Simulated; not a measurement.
**Photoemission of Si(111) with OH**

What would XPS and angle-resolved spectra of Si(111) with OH look like?

Calculated with an electronic-structure code; DFT, PBE, plane-wave PAW, scalar-relativistic; PAW set soft_1, in the first sound run; inputs show where later runs differ.

This is a report of a sequence of runs, with most program output left out.

**1. Starting point**

The cell holds 36 atoms: 8 H, 4 O and 24 Si. Its edges and angles: a = 7.679 Å, b = 7.679 Å, c = 24.634 Å, α = 90.0°, β = 90.0°, γ = 60.0°. It derives from Si. How the cell was made: terminated face; group: OH; share of top atoms: 1; rest: H; oxygen in back bonds: 0; lower face: H. Regions: ad, 8 atoms (4 O and 4 H); L1, 4 atoms (4 Si); L2, 4 atoms (4 Si); L3, 4 atoms (4 Si); mid, 4 atoms (4 Si); rest, 12 atoms (8 Si and 4 H). Vacuum lies along c.

**2. Relaxation**

Levels and vacuum steps follow bond lengths, so the atoms are relaxed first. 12 atoms are held to stand for the bulk. A dipole correction cancels the field between unlike faces.

input.yaml

```yaml
crystal:
  lattice:
    - [7.6791796437, 0.0, 0.0]
    - [3.8395898218, 6.6503646517, 0.0]
    - [0.0, 0.0, 24.6337769138]
  atoms:
    - { symbol: H, position: [0.114595574, 0.0, 0.715837323] }
    - { symbol: H, position: [0.614595574, 0.0, 0.715837323] }
    - { symbol: H, position: [0.114595574, 0.5, 0.715837323] }
    - { symbol: H, position: [0.614595574, 0.5, 0.715837323] }
    - { symbol: O, position: [0.0, 0.0, 0.699599455] }
    - { symbol: O, position: [0.5, 0.0, 0.699599455] }
    - { symbol: O, position: [0.0, 0.5, 0.699599455] }
    - { symbol: O, position: [0.5, 0.5, 0.699599455] }
[... 24 atom lines left out ...]
    - { symbol: H, position: [0.0, 0.0, 0.284162677] }
    - { symbol: H, position: [0.5, 0.0, 0.284162677] }
    - { symbol: H, position: [0.0, 0.5, 0.284162677] }
    - { symbol: H, position: [0.5, 0.5, 0.284162677] }
kpoints:
  mp_grid: { grid: [3, 3, 1] }
scf:
  occupations: { method: fermi_dirac, width: 0.02 }
  n_extra_bands: 25
hamiltonian:
  xc: pbe
  pseudopotentials: { kind: paw, paw: { folder: soft_1 } }
output:
  forces: true
  write_potential: true
  volumetric_format: []
efield:
  axis: 3
  dipole_correction: true
relax:
  f_tol: 0.03
  max_steps: 70
  constraints: [{ sites: [24, 25, 26, 27, 28, 29, 30, 31, 32, 33, 34, 35] }]
```

Run with:

```console
$ dft run input.yaml --threads 4 --pin off --max-ram 11264MiB --backend cpu --events-out ev --progress --plain --runs-dir out
```

It took 3.6 min on 4 threads of Intel Xeon at 2.50GHz (Skylake/Cascade Lake), shared host; peak memory 2.4 GiB.

Step by step:

| step | energy less that of the first step (eV) | largest force component (eV/Å) |
| --- | --- | --- |
| 1 | 0.0000 | 0.8885 |
| 2 | -0.0520 | 0.6606 |
| 3 | -0.0849 | 0.7195 |
| 4 | -0.1240 | 0.3728 |
| 5 | -0.1448 | 0.2948 |
| 6 | -0.1571 | 0.0083 |
| 7 | -0.1571 | 0.0092 |
| 8 | -0.1572 | 0.0694 |
| 9 | -0.1576 | 0.0165 |
| 10 | -0.1576 | 0.0168 |

The run keeps the 4 symmetry operations that it works with, so distortions that break them were not tested.

The atoms that moved most (Å):

| atom | dx | dy | dz | length |
| --- | --- | --- | --- | --- |
| H4 | -0.274 | 0.334 | 0.068 | 0.437 |
| H3 | -0.274 | 0.334 | 0.068 | 0.437 |
| H2 | -0.274 | 0.334 | 0.068 | 0.437 |
| H1 | -0.274 | 0.334 | 0.068 | 0.437 |
| O8 | -0.139 | -0.083 | 0.002 | 0.162 |
| O7 | -0.139 | -0.083 | 0.002 | 0.162 |
| O6 | -0.139 | -0.083 | 0.002 | 0.162 |
| O5 | -0.139 | -0.083 | 0.002 | 0.162 |

This step gave:

```yaml
free_energy: -17657.4123 eV
fermi_energy: 0.5112 eV
symmetry_operations: 4
gap_on_the_k_mesh: 0.9304 eV
ionisation_potential_upper_face: 4.293 eV
upper_vacuum_level_less_the_lowest_empty_level_kohn_sham_affinity: 3.362 eV
ionisation_potential_lower_face: 4.483 eV
```

The relaxation ends 4.4 meV an atom lower, with a largest force component of 0.017 eV/Å on the free atoms.

**3. Layer-resolved bands, DOS and potential**

The main run: bands along the zone's path, each state's share in the top and middle regions, the DOS and the planar potential. The cell holds 4 small cells, so the bands are unfolded.

input.yaml

```yaml
crystal:
  lattice:
    - [7.6791796437, 0.0, 0.0]
    - [3.8395898218, 6.6503646517, 0.0]
    - [0.0, 0.0, 24.6337769138]
  atoms:
    - { symbol: H, position: [0.0538299551, 0.0501956295, 0.7186085187] }
    - { symbol: H, position: [0.5538299551, 0.0501956295, 0.7186085187] }
    - { symbol: H, position: [0.0538299551, 0.5501956295, 0.7186085187] }
    - { symbol: H, position: [0.5538299551, 0.5501956295, 0.7186085187] }
    - { symbol: O, position: [-0.0118013152, -0.0125516255, 0.6996814812] }
    - { symbol: O, position: [0.4881986848, -0.0125516255, 0.6996814812] }
    - { symbol: O, position: [-0.0118013152, 0.4874483745, 0.6996814812] }
    - { symbol: O, position: [0.4881986848, 0.4874483745, 0.6996814812] }
[... 24 atom lines left out ...]
    - { symbol: H, position: [0.0, 0.0, 0.284162677] }
    - { symbol: H, position: [0.5, 0.0, 0.284162677] }
    - { symbol: H, position: [0.0, 0.5, 0.284162677] }
    - { symbol: H, position: [0.5, 0.5, 0.284162677] }
kpoints:
  mp_grid: { grid: [3, 3, 1] }
scf:
  occupations: { method: fermi_dirac, width: 0.02 }
  n_extra_bands: 36
hamiltonian:
  xc: pbe
  pseudopotentials: { kind: paw, paw: { folder: soft_1 } }
output:
  forces: true
  write_potential: true
  volumetric_format: []
  dos:
    projected:
      site_lists:
        adsorbate: [4, 0, 5, 1, 6, 2, 7, 3]
        layer_1: [8, 9, 10, 11]
        layer_2: [12, 13, 14, 15]
        layer_3: [16, 17, 18, 19]
        middle: [20, 21, 22, 23]
        other_layers: [24, 25, 26, 27, 28, 29, 30, 31, 32, 33, 34, 35]
    de: 0.05
    e_range: [-30, 12]
    method: { smearing: { sigma: 0.12, scheme: gaussian } }
  eigenstates:
    kpoints:
      - [0.33333333, -0.33333333, 0.0]
      - [0.25, -0.375, 0.0]
      - [0.16666667, -0.41666667, 0.0]
      - [0.08333333, -0.45833333, 0.0]
      - [0.0, 0.5, 0.0]
      - [-0.08333333, 0.45833333, 0.0]
      # [... 29 more points ...]
      - [0.25, 0.5, 0.0]
      - [0.29166667, -0.41666667, 0.0]
    e_range: [-8.0, 6.0]
    unfold:
      supercell_matrix: [[2, 0, 0], [0, 2, 0], [0, 0, 1]]
      layers:
        axis: 3
        edges: [0.121784, 0.386171, 0.398169, 0.604602, 0.615392, 0.880984]
efield:
  axis: 3
  dipole_correction: true
```

Elapsed: 6.1 min, on 4 threads; peak memory 4.8 GiB.

This step gave:

- Fermi energy: 0.5114 eV
- zero of energy: valence-band maximum
- share of occupied states in no projected shell: 0.0118 of the occupied states in the window
- upper vacuum level less the lowest empty level (Kohn–Sham affinity): 3.363 eV

A(k,E), total over k along the path and E. Zero: valence-band maximum.

Ten even steps from '_' (0.0 eV⁻¹) to '@' (9.5 eV⁻¹), each cell a mean:
```
::::..::======++==--++--::::++##====------------::..::::::::
______....::::--==++**%%@@@@**==::....__________..::::..____
....::..__....::::--========--::::::::::....::::::::--::....
::::..::::--::::::::--::::::--::..::::--::______..::::....::
..........____..................::::....::----::::::........
______________________......______..::......::::::..________
________________________________________........____________
____________________________________________________________
____________________::--==--::::____________________________
________________::--::--==--==::......______________________
__________..::::--------::::----::::::............__________
__..::......::----::--::....::::----::------::::::--....____
::::......::::::::::__________..::..........::::::..::..::--
____..------::--::______________..::....::::::::----::..____
----::::::..::::..____......______::::..__________..::------
::::--::::----..::----::::::--::::....::--::::::::::::--::::
----------::....________________..::::::::::::::::----------
......____..............................________________....
______........______________________......__________________
__........______________________________....________________
--::....__....................................::::::--------
::::::....________________________________..::::::::::::::::
```
Columns: k along the path (Å⁻¹) from 0 to 2.58; rows upwards: E (eV) from -7.24 to 4.19.

A(k,E), top over k along the path and E. Zero: valence-band maximum.

Values in eV⁻¹, 12 rows by 16 columns, each cell a mean:
```
0.27 0.25 0.39 0.66 1.24 1.37 1.54 1.59 1.14 0.57 0.39 0.29 0.25 0.29 0.43 0.28
0.23 0.26 0.27 0.30 0.32 0.39 0.45 0.37 0.41 0.55 0.46 0.23 0.26 0.45 0.35 0.23
0.19 0.19 0.22 0.29 0.40 0.45 0.45 0.51 0.45 0.33 0.40 0.57 0.53 0.40 0.18 0.20
0.01 0.01 0.01 0.01 0.01 0.03 0.11 0.05 0.02 0.08 0.15 0.12 0.12 0.03 0.01 0.01
0.01 0.01 0.01 0.01 0.05 0.38 0.69 0.53 0.28 0.04 0.02 0.01 0.01 0.01 0.01 0.01
0.01 0.02 0.09 0.34 0.60 0.48 0.25 0.39 0.51 0.42 0.30 0.30 0.28 0.06 0.02 0.01
0.46 0.39 0.50 0.43 0.36 0.25 0.15 0.17 0.33 0.40 0.36 0.38 0.37 0.55 0.48 0.49
0.51 0.59 0.38 0.45 0.35 0.09 0.11 0.09 0.11 0.45 0.41 0.32 0.30 0.37 0.47 0.48
0.58 0.69 0.99 0.98 1.08 1.32 1.24 1.29 1.24 1.03 1.02 1.02 1.02 0.92 0.73 0.62
0.86 0.87 0.77 0.59 0.66 0.72 0.58 0.60 0.72 0.73 0.58 0.45 0.46 0.58 0.82 0.85
0.33 0.50 0.44 0.24 0.09 0.06 0.05 0.05 0.07 0.15 0.44 0.39 0.10 0.07 0.08 0.12
0.66 0.38 0.15 0.10 0.06 0.09 0.09 0.09 0.07 0.07 0.13 0.49 0.80 0.83 0.88 0.81
```
Columns: k along the path (Å⁻¹) from 0 to 2.58; rows upwards: E (eV) from -7.24 to 4.19.

A(k,E), middle over k along the path and E. Zero: valence-band maximum.

Ten even steps from '_' (0.01 eV⁻¹) to '@' (3.50 eV⁻¹), each cell a mean:
```
::::..::++**++**--::==::..::==**==++====++++====--::--::::::
______....----==******%%@@@@##++--....__________..--::::____
..::--......::----==++******==----::----::::::::::--++--::..
------====++==----==++--::::====::::::++--..____::::--::::--
----::::..____..::....::::::::::--::....--====----==--------
______________________..::::______::--::....::--==::________
______________________________________..--::::::..__________
____________________________________________________________
__________________..::==++==--::..__________________________
________________::------==----::..::..______________________
__________..::::--==++++--++++++--::....::::::::..__________
..::--::....--====--**--::::====++++==--==--::::--==::::....
==--....::----::::==__________::::::::--------==::::::::--==
__..::--====--==--..____________--::::::::--====++==--::____
==----::::::::::..________________::::..__________::----==--
....::....::::__......................::::............::....
----::::::....::__________________..................::::::::
......____....______________________..::________________....
______........______________________..__::__________________
__..::::::______________________________......______________
----::..__..........::....................::::::::----------
----::....______________________________..::::--::::::::::--
```
Columns: k along the path (Å⁻¹) from 0 to 2.58; rows upwards: E (eV) from -7.24 to 4.19.

A(k,E), bottom over k along the path and E. Zero: valence-band maximum.

Values in eV⁻¹, 12 rows by 16 columns, each cell a mean:
```
0.32 0.40 0.72 0.96 1.02 1.54 1.82 1.80 1.58 0.83 0.53 0.57 0.61 0.61 0.68 0.30
0.53 0.50 0.45 0.56 0.95 1.30 0.88 0.99 0.62 0.47 0.49 0.27 0.28 0.64 0.63 0.51
0.15 0.18 0.16 0.12 0.10 0.18 0.60 0.41 0.43 0.51 0.61 0.87 0.83 0.63 0.20 0.16
0.01 0.01 0.01 0.01 0.01 0.02 0.04 0.03 0.02 0.08 0.19 0.18 0.18 0.05 0.01 0.01
0.01 0.01 0.01 0.01 0.03 0.21 0.78 0.44 0.18 0.03 0.02 0.02 0.02 0.01 0.01 0.01
0.01 0.01 0.07 0.19 0.72 1.08 0.84 1.14 0.81 0.63 0.26 0.16 0.14 0.03 0.01 0.01
0.25 0.22 0.25 0.75 0.70 0.61 0.25 0.33 0.76 0.57 0.76 0.74 0.63 0.53 0.27 0.26
0.49 0.60 0.91 0.61 0.64 0.04 0.02 0.02 0.23 0.60 0.31 0.37 0.44 0.67 0.64 0.48
1.11 1.11 0.78 0.61 0.26 0.30 0.29 0.30 0.27 0.41 0.64 0.72 0.74 0.78 1.07 1.08
0.16 0.12 0.12 0.23 0.17 0.17 0.15 0.15 0.17 0.22 0.20 0.11 0.08 0.08 0.13 0.17
0.03 0.19 0.33 0.20 0.20 0.15 0.11 0.13 0.18 0.21 0.26 0.19 0.04 0.03 0.03 0.03
0.50 0.42 0.36 0.32 0.21 0.35 0.33 0.36 0.27 0.23 0.35 0.50 0.53 0.49 0.47 0.49
```
Columns: k along the path (Å⁻¹) from 0 to 2.58; rows upwards: E (eV) from -7.24 to 4.19.

Peaks of A(k,E) at the labelled points: for each region the eleven nearest the zero at most, each over 6 % of that point's highest, less those above the energy where the solved bands run out; weight and spread sum the levels within three half widths or 0.3 eV, so near peaks share levels. Peaks of the spectral function, the first 40 of 131 rows:

| point | weight on | E (eV) | A (1/eV) | weight near the peak | rms spread of levels (eV) |
| --- | --- | --- | --- | --- | --- |
| K | total | -4.48 | 6.885 | 2 | 0.118 |
| K | total | -4.24 | 6.957 | 3 | 0.19 |
| K | total | -4.02 | 6.788 | 2 | 0.115 |
| K | total | -3.42 | 6.921 | 2 | 0.083 |
| K | total | -3.26 | 6.986 | 2 | 0.083 |
| K | total | -2.36 | 6.579 | 2 | 0.141 |
| K | total | -2.08 | 6.592 | 2 | 0.141 |
| K | total | 2 | 6.445 | 1 | 0 |
| K | total | 2.54 | 7.127 | 2 | 0.071 |
| K | total | 2.68 | 7.121 | 2 | 0.071 |
| K | total | 4.08 | 6.344 | 1 | 0 |
| K | top | -4.48 | 2.845 | 0.68 | 0.114 |
| K | top | -4.24 | 1.849 | 0.879 | 0.187 |
| K | top | -4.02 | 1.395 | 0.459 | 0.114 |
| K | top | -3.26 | 2.962 | 0.517 | 0.054 |
| K | top | -2.36 | 0.992 | 0.486 | 0.129 |
| K | top | -2.08 | 2.219 | 0.486 | 0.129 |
| K | top | 2 | 1.138 | 0.177 | - |
| K | top | 2.54 | 0.709 | 0.237 | 0.07 |
| K | top | 2.68 | 0.989 | 0.237 | 0.07 |
| K | top | 4.08 | 1.608 | 0.254 | 0 |
| K | middle | -4.48 | 2.672 | 0.721 | 0.117 |
| K | middle | -4.24 | 2.235 | 0.849 | 0.168 |
| K | middle | -4.02 | 0.981 | 0.455 | 0.104 |
| K | middle | -3.42 | 2.829 | 0.801 | 0.083 |
| K | middle | -3.26 | 2.723 | 0.801 | 0.083 |
| K | middle | -2.36 | 3.781 | 1.13 | 0.141 |
| K | middle | -2.08 | 3.644 | 1.13 | 0.141 |
| K | middle | 2 | 4.455 | 0.694 | 0 |
| K | middle | 2.54 | 3.764 | 1.065 | 0.071 |
| K | middle | 2.68 | 3.83 | 1.065 | 0.071 |
| K | middle | 4.08 | 2.751 | 0.434 | 0 |
| K | bottom | -4.48 | 1.065 | 0.497 | 0.107 |
| K | bottom | -4.24 | 2.464 | 1.096 | 0.165 |
| K | bottom | -4.02 | 3.917 | 0.953 | 0.111 |
| K | bottom | -3.42 | 3.094 | 0.574 | 0.061 |
| K | bottom | -3.26 | 0.871 | 0.574 | 0.061 |
| K | bottom | -2.36 | 1.46 | 0.294 | 0.119 |
| K | bottom | -2.08 | 0.484 | 0.294 | 0.119 |
| K | bottom | 2 | 0.744 | 0.113 | 0 |

The DOS has structure finer than the step of the table below, so its rows give means over 1 eV, whole bins alone (the curve runs from -22.5 to 4.58 eV). Peaks (eV: height): total -20.6: 34.5, -4.1: 30.4, -1.8: 30.0, 4.2: 47.1; Si 3p -2.9: 20.5, -2.3: 19.3, -1.8: 25.3, 4.2: 23.1; Si 3s -10.8: 7.74, -9.7: 8.12, -9.4: 11.0, -6.4: 7.57; O 2p -9.3: 4.25, -8.1: 6.21, -5.0: 3.79, -4.1: 9.60; H 1s -20.6: 4.54, -6.4: 2.06, -4.1: 2.88, 4.1: 2.44.

Table of DOS by E, zero at the valence-band maximum; means over each step; values in states/eV/cell:

| E (eV) | total | Si 3p | Si 3s | O 2p | H 1s | O 2s |
| --- | --- | --- | --- | --- | --- | --- |
| -22 | 0 | 0 | 0 | 0 | 0 | 0 |
| -21 | 6.87 | 0.458 | 0.304 | 0.166 | 0.904 | 4.98 |
| -20 | 1.13 | 0.0749 | 0.0493 | 0.0270 | 0.148 | 0.818 |
| -19 | 0 | 0 | 0 | 0 | 0 | 0 |
| -18 | 0 | 0 | 0 | 0 | 0 | 0 |
| -17 | 0 | 0 | 0 | 0 | 0 | 0 |
| -16 | 0 | 0 | 0 | 0 | 0 | 0 |
| -15 | 0 | 0 | 0 | 0 | 0 | 0 |
| -14 | 0 | 0 | 0 | 0 | 0 | 0 |
| -13 | 0 | 0 | 0 | 0 | 0 | 0 |
| -12 | 0.460 | 0.0447 | 0.398 | 0.00517 | 0.00642 | 5.0e-4 |
| -11 | 4.67 | 0.879 | 3.49 | 0.150 | 0.0950 | 0.00882 |
| -10 | 8.88 | 1.92 | 5.62 | 0.941 | 0.313 | 0.0103 |
| -9 | 9.91 | 2.15 | 5.34 | 1.73 | 0.603 | 0.00546 |
| -8 | 8.08 | 2.04 | 2.98 | 2.13 | 0.731 | 0.0960 |
| -7 | 7.77 | 3.39 | 3.20 | 0.597 | 0.395 | 0.109 |
| -6 | 9.17 | 4.10 | 3.05 | 1.09 | 0.636 | 0.190 |
| -5 | 8.76 | 3.34 | 1.24 | 3.51 | 0.347 | 0.225 |
| -4 | 19.3 | 9.95 | 1.22 | 6.60 | 1.26 | 0.0772 |
| -3 | 15.3 | 12.0 | 0.892 | 1.59 | 0.536 | 0.0291 |
| -2 | 19.4 | 16.6 | 0.764 | 1.32 | 0.350 | 0.0401 |
| -1 | 6.72 | 6.04 | 0.0839 | 0.359 | 0.0967 | 0.0107 |
| 0 | 1.59 | 1.48 | 4.1e-4 | 0.0627 | 0.00143 | 0.00147 |
| 1 | 2.60 | 1.46 | 0.673 | 0.0271 | 0.0403 | 0.0209 |
| 2 | 13.1 | 7.24 | 2.96 | 0.252 | 0.360 | 0.185 |
| 3 | 20.4 | 11.8 | 3.14 | 0.235 | 0.781 | 0.198 |
| 4 | 26.3 | 13.6 | 2.78 | 0.263 | 1.31 | 0.184 |

This run's widths, added to any smearing of the DOS itself: Gaussian 0.1 eV, Lorentzian 0.05 eV plus 0.08 an eV of depth. Table of intensity by binding energy, zero at the valence-band maximum; values in % of the maximum within 13 eV:

| binding energy (eV) | 21.2 eV | 60 eV | 1486.7 eV | 8047.8 eV |
| --- | --- | --- | --- | --- |
| -1 | 0.751 | 0.813 | 1.36 | 0.947 |
| 0 | 2.50 | 3.11 | 4.73 | 1.74 |
| 1 | 10.9 | 13.3 | 20.0 | 5.14 |
| 2 | 25.6 | 28.3 | 45.9 | 21.2 |
| 3 | 39.0 | 39.5 | 50.0 | 25.7 |
| 4 | 97.0 | 97.3 | 58.4 | 34.0 |
| 5 | 47.3 | 50.5 | 45.9 | 32.9 |
| 6 | 23.5 | 24.2 | 62.7 | 54.7 |
| 7 | 19.2 | 19.0 | 68.7 | 63.9 |
| 8 | 37.9 | 35.3 | 73.6 | 68.8 |
| 9 | 27.0 | 25.3 | 80.8 | 80.5 |
| 10 | 19.4 | 19.5 | 88.3 | 88.7 |
| 11 | 6.56 | 7.52 | 51.3 | 52.1 |
| 12 | - | 2.71 | 17.5 | 17.5 |
| 13 | - | 1.40 | 6.80 | 6.33 |
| 14 | - | 1.04 | 4.50 | 3.82 |
| 15 | - | 0.936 | 3.96 | 3.02 |
| 16 | - | 1.01 | 4.33 | 2.96 |
| 17 | - | 1.30 | 5.75 | 3.59 |
| 18 | - | 2.08 | 9.43 | 5.51 |
| 19 | - | 4.38 | 20.3 | 11.4 |
| 20 | - | 12.8 | 59.9 | 33.1 |
| 21 | - | 16.0 | 75.0 | 41.3 |
| 22 | - | 5.43 | 25.3 | 14.0 |

(Part 1 of 3 ends here.)

[Logs are printed without paths, hosts, clocks, repeated set-up lines and the standing remarks that a program may print on its own settings, such as how far it seeks lower states.]

[Hosts, paths, dates, database ids (printed as entryN), source tags and the programs' standing remarks are cut or masked in the printed files.]

[Maps of the electrostatic potential energy from the program leave out the sawtooth potential of an applied field or a dipole correction, so their vacuum need not be flat; work functions include it.]
